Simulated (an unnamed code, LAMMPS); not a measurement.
# Molecular dynamics of amorphous trans-polyacetylene (as short chains C16H20) at 250 K (72 atoms), part 3 of 4

Aim: follow amorphous trans-polyacetylene (as short chains C16H20) at 250 K (72 atoms) for a short time with forces from DFT, then look at structure and electrons in the last frame.

unnamed code; Kohn-Sham DFT, r2SCAN+D3(BJ), PAW (set soft_2), plane waves.

The cell: 32 C and 40 H. The network of contacts between molecules at the start is that of the classical potential that made the cell. The density was typed from a rule of thumb and may lie off the real one at this temperature.

So far. Step 4 (Dynamics at 250 K): Over the second half of 50 fs the temperature averages 277 K with swings of 16 K r.m.s. From first frame to last H has the largest mean square displacement, 0.14 Å² at the end; the farthest move is 0.75 Å. The run spans 0.05 ps, too short for its means to be equilibrium values.

## 6. Single point at the last frame

The last frame is solved once more, with the analyses that the dynamics left out.

File input.yaml:

```yaml
crystal:
  lattice:
    - [8.68621, 0.0, 0.0]
    - [0.0, 8.68621, 0.0]
    - [0.0, 0.0, 8.68621]
  atoms:
    - { symbol: C, position: [0.94796, 0.64357, 0.07173] }
    - { symbol: C, position: [0.85198, 0.76371, 0.01719] }
    - { symbol: C, position: [0.73692, 0.82112, 0.10333] }
    - { symbol: C, position: [0.63468, 0.95124, 0.06549] }
    - { symbol: C, position: [0.51535, 0.99292, 0.15963] }
    - { symbol: C, position: [0.40571, 0.11193, 0.14518] }
    - { symbol: C, position: [0.33878, 0.17546, 0.27364] }
    - { symbol: C, position: [0.24683, 0.31394, 0.26873] }
    - { symbol: C, position: [0.20587, 0.39492, 0.40537] }
    - { symbol: C, position: [0.11388, 0.53204, 0.39195] }
    - { symbol: C, position: [0.01877, 0.57908, 0.50947] }
    - { symbol: C, position: [0.90827, 0.69949, 0.48457] }
    - { symbol: C, position: [0.80484, 0.73818, 0.59612] }
    - { symbol: C, position: [0.69202, 0.86111, 0.58122] }
    - { symbol: C, position: [0.59142, 0.90975, 0.68477] }
    - { symbol: C, position: [0.48846, 0.04754, 0.65596] }
    - { symbol: H, position: [0.95358, 0.54954, 0.97906] }
    - { symbol: H, position: [0.90453, 0.57589, 0.17629] }
    - { symbol: H, position: [0.06784, 0.68784, 0.08072] }
    - { symbol: H, position: [0.8836, 0.82942, 0.91539] }
    - { symbol: H, position: [0.71393, 0.7695, 0.21256] }
    - { symbol: H, position: [0.64891, 0.01265, 0.94973] }
    - { symbol: H, position: [0.51665, 0.94186, 0.27341] }
    - { symbol: H, position: [0.37043, 0.15275, 0.02973] }
    - { symbol: H, position: [0.35746, 0.12843, 0.38772] }
    - { symbol: H, position: [0.19887, 0.3602, 0.16018] }
    - { symbol: H, position: [0.24087, 0.35516, 0.52086] }
    - { symbol: H, position: [0.09856, 0.59277, 0.28138] }
    - { symbol: H, position: [0.02618, 0.53919, 0.62502] }
    - { symbol: H, position: [0.9131, 0.76308, 0.38163] }
    - { symbol: H, position: [0.81232, 0.68471, 0.70809] }
    - { symbol: H, position: [0.69206, 0.93689, 0.4825] }
    - { symbol: H, position: [0.58374, 0.85138, 0.79096] }
    - { symbol: H, position: [0.53847, 0.13185, 0.58195] }
    - { symbol: H, position: [0.4389, 0.10274, 0.75363] }
    - { symbol: H, position: [0.38432, 0.00525, 0.59101] }
    - { symbol: C, position: [0.50837, 0.59398, 0.37332] }
    - { symbol: C, position: [0.48457, 0.54341, 0.53601] }
    - { symbol: C, position: [0.5718, 0.44651, 0.6198] }
    - { symbol: C, position: [0.57658, 0.42853, 0.78833] }
    - { symbol: C, position: [0.68054, 0.34656, 0.8691] }
    - { symbol: C, position: [0.67205, 0.33293, 0.02931] }
    - { symbol: C, position: [0.79115, 0.26702, 0.11234] }
    - { symbol: C, position: [0.80044, 0.25995, 0.27324] }
    - { symbol: C, position: [0.91181, 0.17429, 0.33845] }
    - { symbol: C, position: [0.93623, 0.15005, 0.5034] }
    - { symbol: C, position: [0.03495, 0.04036, 0.55877] }
    - { symbol: C, position: [0.0849, 0.02629, 0.71313] }
    - { symbol: C, position: [0.16981, 0.896, 0.74895] }
    - { symbol: C, position: [0.2379, 0.85777, 0.90008] }
    - { symbol: C, position: [0.30712, 0.71993, 0.92065] }
    - { symbol: C, position: [0.35871, 0.65085, 0.07089] }
    - { symbol: H, position: [0.61863, 0.54844, 0.32899] }
    - { symbol: H, position: [0.41784, 0.54433, 0.30178] }
    - { symbol: H, position: [0.5066, 0.72197, 0.36917] }
    - { symbol: H, position: [0.39182, 0.60658, 0.59566] }
    - { symbol: H, position: [0.67544, 0.39238, 0.55375] }
    - { symbol: H, position: [0.47679, 0.4698, 0.84535] }
    - { symbol: H, position: [0.77229, 0.27654, 0.81296] }
    - { symbol: H, position: [0.56354, 0.37438, 0.08917] }
    - { symbol: H, position: [0.89118, 0.2201, 0.04382] }
    - { symbol: H, position: [0.72961, 0.337, 0.3416] }
    - { symbol: H, position: [0.98721, 0.11607, 0.25343] }
    - { symbol: H, position: [0.88782, 0.22409, 0.58872] }
    - { symbol: H, position: [0.07648, 0.95788, 0.47403] }
    - { symbol: H, position: [0.03994, 0.1083, 0.80594] }
    - { symbol: H, position: [0.20185, 0.81923, 0.65347] }
    - { symbol: H, position: [0.21728, 0.91862, 0.00343] }
    - { symbol: H, position: [0.32053, 0.65028, 0.81351] }
    - { symbol: H, position: [0.33269, 0.72903, 0.15945] }
    - { symbol: H, position: [0.48078, 0.63813, 0.08128] }
    - { symbol: H, position: [0.30681, 0.53936, 0.09984] }
kpoints:
  mp_grid: { grid: [2, 2, 2] }
hamiltonian:
  xc: r2scan
  dispersion: d3bj
scf:
  occupations: { method: gaussian, width: 0.05 }
output:
  forces: true
  stress: true
  populations: true
  dos:
    method: { smearing: { sigma: 0.15 } }
    de: 0.1
    projected: { site_lists: { C: [C], H: [H] } }
  eigenvalues: true
  write_density: true
  write_potential: true
  volumetric_format: npy
  elf: true
```

On the command line:

```
$ dft run input.yaml --threads 4 --pin off --max-ram 8192MiB --backend cpu --events-out ev --progress --plain --runs-dir out
```

What it wrote:

```text
[...]
Crystal: 72 atoms, lattice volume = 655.377 Å³
Basis set: ecut = 500 eV, 16663 PW (Γ), exchange–correlation on 256×256×256 points (64 copies of the dense FFT grid, shifted against one another)
Bands: 156, of which v1, the nominal top of the filled ones, is band 84 counted from 1 (83 counted from 0)
Symmetry: 1 space group operations
[...]
k-points: 8
[...]
SCF iter   1: F=—  HF=-8691.405542 eV  |F-HF|=—  |Δ(HF+E_count)|=         —  Δρ=7.36e-3  dr2=3.06e-1  dr2_τ=6.48e0  ethr=1.77e-3  ⟨swp⟩=5.6  Hψ=5545  notcnv=0  defer=320
[...]
SCF iter  10: F=-8690.624476 eV  HF=-8690.624476 eV  |F-HF|=8.90e-8  |Δ(HF+E_count)|=   3.85e-7  Δρ=1.77e-6  dr2=2.58e-8  dr2_τ=2.33e-9  ethr=5.95e-11  ⟨swp⟩=21.5  Hψ=12039  notcnv=0
SCF 1 converged in 10 iterations: F = -8690.624476 eV  dr2 = 2.58e-8
[...]
WARN: The input density's exchange-correlation potential varies sharply where the density is thin. Do not read a vacuum level from v_tot or v_xc, or from such a field of the output density. On a cell that repeats whose density bears no net charge and no dipole along the vacuum's axis use v_es (v_loc + v_h of the components); [...]
SCF converged after 10 iterations
Free energy (F): -8690.624476 eV
[...]
Internal energy: -8690.624476 eV  (E = F + TS)
E sigma→0 (E₀):  -8690.624476 eV
Fermi energy:    1.909282 eV
[...]
--- Forces (eV/Å), atoms counted from 1 ---
  atom   1  C      1.10282467    -3.37887583    -0.36220705
  atom   2  C     -1.38758543     2.31312214     0.20351857
  atom   3  C     -1.03074802     1.56671462    -0.64671528
  atom   4  C     -0.01689432    -0.21116830    -1.24020673
  atom   5  C      1.09659559    -0.32289549     0.09627246
  atom   6  C     -0.59565194     0.18028632    -0.17316785
  atom   7  C     -0.80715349     1.13816005    -0.92013133
  atom   8  C     -0.39272939     0.27544029     2.27497499
  atom   9  C      0.11742659    -0.44938726    -2.35375879
  atom  10  C     -0.33212053    -0.64376161     0.93493741
  atom  11  C      0.19321099     1.45972838    -1.48658749
  atom  12  C     -0.00789343    -0.77691136     1.96666842
  atom  13  C     -0.48141817     1.11538311    -0.47319315
  atom  14  C      1.15154296    -0.06881199    -0.70025965
[...]
atom  71  H      0.79513309    -0.22376284    -0.43669874
  atom  72  H      0.03590769     0.28683031    -0.43693099
  max |Σ_I F_I| component: 1.38e-4 eV/Å
--- Stress (GPa, compression-positive) ---
       -0.380755       1.232450       0.080432
        1.232450      -1.225241      -0.406551
        0.080431      -0.406550      -1.585529
  P = ⅓ Tr σ = -1.0638 GPa (-10.638 kbar)
--- Band table (eV; the first three rows and the last of 8) ---
[...]
--- Löwdin populations: 72 sites ---
  site symbol       q [e]
     0      C      4.4049
     1      C      4.1041
     2      C      4.1424
[...]
71      H      0.8259
  spilling = 0.011669 (of n_electrons = 168.000000)
```

Wall time 22 s (4 threads of Intel Xeon 6975P-C (Granite Rapids), shared host); peak memory 3.9 GiB.

The program notes that the exchange-correlation potential is rough where the density is thin.

Numbers from this run:

```yaml
free_energy: -8690.6245 eV
free_energy_per_atom: -120.7031 eV/atom
scf_cycles: 10
pressure: -1.064 GPa
r_m_s_force_component: 0.8427 eV/Å
longest_force: 3.573 eV/Å
fermi_energy: 1.909 eV
spacing_of_highest_filled_and_lowest_empty_level: 1.32 eV
spilling_of_the_projection: 0.01167
```

Neighbours are counted within 1.34 Å (H-C), 1.85 Å (C-C), the cutoffs taken from the dynamics.

Length of the force by element and coordination:

```
element  coordination  atoms  mean length of the force (eV/Å)  spread  least  most
      C           all     32                             1.74   0.658  0.626  3.57
      C             3     28                             1.69   0.580  0.626  2.76
      C             4      4                             2.08   0.987  0.937  3.57
      H           all     40                            0.937   0.432  0.290  2.05
```

Löwdin charges by element and coordination (they lack the spilled electrons, 0.027 e an atom on average):

```
element  coordination  atoms  mean charge (e)  spread   least     most
      C           all     32           -0.157   0.107  -0.468  -0.0779
      C             3     28           -0.118  0.0184  -0.153  -0.0779
      C             4      4           -0.435  0.0252  -0.468   -0.405
      H           all     40            0.175   0.015   0.131    0.208
```

States in the cell by windows of 1 eV, zero at the Fermi level; the larger projections on atomic orbitals stand beside the total:

```
from (eV)  to (eV)  total   C p  H s
      -10       -9    1.7   0.8  0.5
       -9       -8   12.4   9.9  1.9
       -8       -7   13.6  10.0  3.0
       -7       -6   18.0  12.8  4.6
       -6       -5   24.7  17.6  6.6
       -5       -4   16.9  12.9  3.8
       -4       -3    6.4   5.8  0.5
       -3       -2    4.2   4.0  0.2
       -2       -1    3.8   3.6  0.1
       -1        0    3.9   3.7  0.1
        0        1    2.9   2.7  0.1
        1        2    2.6   2.4  0.1
        2        3    3.8   3.3  0.2
        3        4   10.6   6.2  1.9
        4        5   14.6   7.4  2.9
```

Between -19 and -10 eV lie 62 more states.

The levels nearest the highest filled one (over half full), pooled over k-points and spins:

```
level less the highest filled one (eV)  occupation
                                -0.104           2
                               -0.0669           2
                               -0.0385           2
                               -0.0161           2
                                -0.015           2
                                     0           2
                                  1.32           0
                                  1.36           0
                                  1.45           0
                                  1.49           0
                                  1.50           0
                                  1.50           0
```

ELF in the ab plane at fractional z = 0.081, with atoms of C and H within 0.2 Å of it. It is the smooth field of the valence electrons, not physical close to the nuclei.

Ten even steps from '_' (0.02 × 1e-1) to '@' (9.96 × 1e-1), each cell a mean:
```
______==**++::____::++**##%%**::==**==::..______
____..**%%%%++..__..==##%%%%++--**%%**====--::__
______--####==______::++####**##@@%%****##**==..
________::::__________..--==++####====%%%%##==..
..::..________..::..______..--++++::++%%%%**++::
++%%##::____::++**++::..____..==****####******==
%%@@@@**____==####****##**..__::++****++++%%%%**
@@@@@@##__..==++----%%@@@@**____::--::--++##====
##@@@@++__..++**::--@@@@@@%%..________..==++::::
++**++..__==%%@@%%**%%@@@@##..________..==**++++
==::..____**@@@@@@##****++::____________--++****
--..______==@@@@@@##::..______....______..--====
..__________--####==____::++##++==--::______....
______::==::____..____::%%@@@@%%******==..______
____..**%%%%==..______++@@@@@@%%**##%%##==::____
____::%%@@@@**..______--@@@@@@##++%%%%##**++--..
____..**%%##--__________++%%%%****%%##==**####==
::____..::..____..::::____--++**%%%%++--%%@@@@%%
::____________::**####==____..==##%%****@@@@@@%%
..__________..**%%@@%%**::____..--++++##%%@@@@**
____________--##@@@@%%**--..______..::==**##++::
____________::**%%##**++--::::::..______..::..__
____________..--++******====++++++--..__________
________..____..::==++++++####****++--__________
```
Columns run along a (8.7 Å), rows up along b (8.7 Å). Atoms in or near the plane, at fractional coordinates: C at (0.95, 0.64), C at (0.74, 0.82), C at (0.63, 0.95), H at (0.07, 0.69), C at (0.36, 0.65), H at (0.56, 0.37), H at (0.48, 0.64), H at (0.31, 0.54).

Electrostatic potential energy in the ab plane at fractional z = 0.081, with atoms of C and H within 0.2 Å of it. With pseudopotentials it is smooth inside the atoms' cores, unlike the true potential.

Values in eV, 13 rows by 16 columns, each cell a mean:
```
  6   5   4   3   4   5   5   1  -6 -32 -47 -17   3   5   6   6
  5   5   4   3   4   5   6   5   4  -6 -18 -27 -23   0   4   5
  4   4   4   5   4   3   4   5   6   5  -3 -37 -37 -18  -9   2
-10 -18   2   4   0 -18 -15   0   3   5   4   0  -3 -12 -16 -17
-22 -12   3   4  -7 -44 -41 -28 -14   4   6   6   5   0 -31 -48
 -1   4   5   4 -10 -23  -7   0   2   5   6   6   6   4  -6 -15
  5   5   5   4  -3  -5   4   5   4   5   5   6   6   6   5   5
  5   5   4   3   4   4   5   4  -6 -14  -4  -2   4   5   6   6
  5   5   4   3   4   5   5   4  -5 -17 -28 -26 -17 -10   3   5
  5   5   5   5   5   4   4   5   5   3  -4 -11 -43 -33  -9   3
  5   5   5   5   4  -1  -8   0   5   6   5   3  -6  -5  -6   2
  5   5   5   5   4  -4 -21  -9   2   4   5   6   5   5   5   5
  5   5   5   5   5   3  -1  -3  -7  -8 -15  -1   5   6   6   6
```
Columns run along a (8.7 Å; values clipped at the 3rd and 97th percentile), rows up along b (8.7 Å). Atoms in or near the plane, at fractional coordinates: C at (0.95, 0.64), C at (0.74, 0.82), C at (0.63, 0.95), H at (0.07, 0.69), C at (0.36, 0.65), H at (0.56, 0.37), H at (0.48, 0.64), H at (0.31, 0.54).

Mean Löwdin charges: C -0.16, H +0.17 e (they miss 1.2 % of the electrons, so they add up to more than the cell's charge). The largest share in the top eV of filled states is C p (97 % of the projected weight), and in the lowest eV of empty states C p (97 % of the projected weight).

The surroundings of C1, which bears the longest force, nearest first, numbered as they follow in the input and with coordinates relative to it.

```
atom      x      y      z  distance (Å)  bonds  Löwdin charge (e)     Fx     Fy  Fz (eV/Å)
  C1   0.00   0.00   0.00          0.00      4              -0.40   1.10  -3.38      -0.36
 H19   1.04   0.38   0.08          1.11      1               0.18  -0.60  -0.53       0.26
 H18  -0.38  -0.59   0.91          1.15      1               0.17   0.50   1.28      -1.18
 H17   0.05  -0.82  -0.80          1.15      1               0.17   0.25   0.83       0.83
  C2  -0.83   1.04  -0.47          1.42      3              -0.10  -1.39   2.31       0.20
 H20  -0.56   1.61  -1.36          2.18      1               0.18   0.05  -0.35      -0.20
 H28   1.31  -0.44   1.82          2.29      1               0.17   0.36  -0.75       0.69
  C3  -1.83   1.54   0.27          2.41      3              -0.14  -1.03   1.57      -0.65
```

The column of bonds counts only the pairs H-C within 1.34 Å, C-C within 1.85 Å; other neighbours, such as metal atoms beside each other in a compound, aren't counted, and periodic images can show an atom twice.

(Continued in part 4 of 4.)

[Logs are printed without paths, hosts, clocks, repeated set-up lines and the standing remarks that a program may print on its own settings, such as how far it seeks lower states.]

[Hosts, paths, dates, database ids (printed as entryN), source tags and the programs' standing remarks are cut or masked in the printed files.]
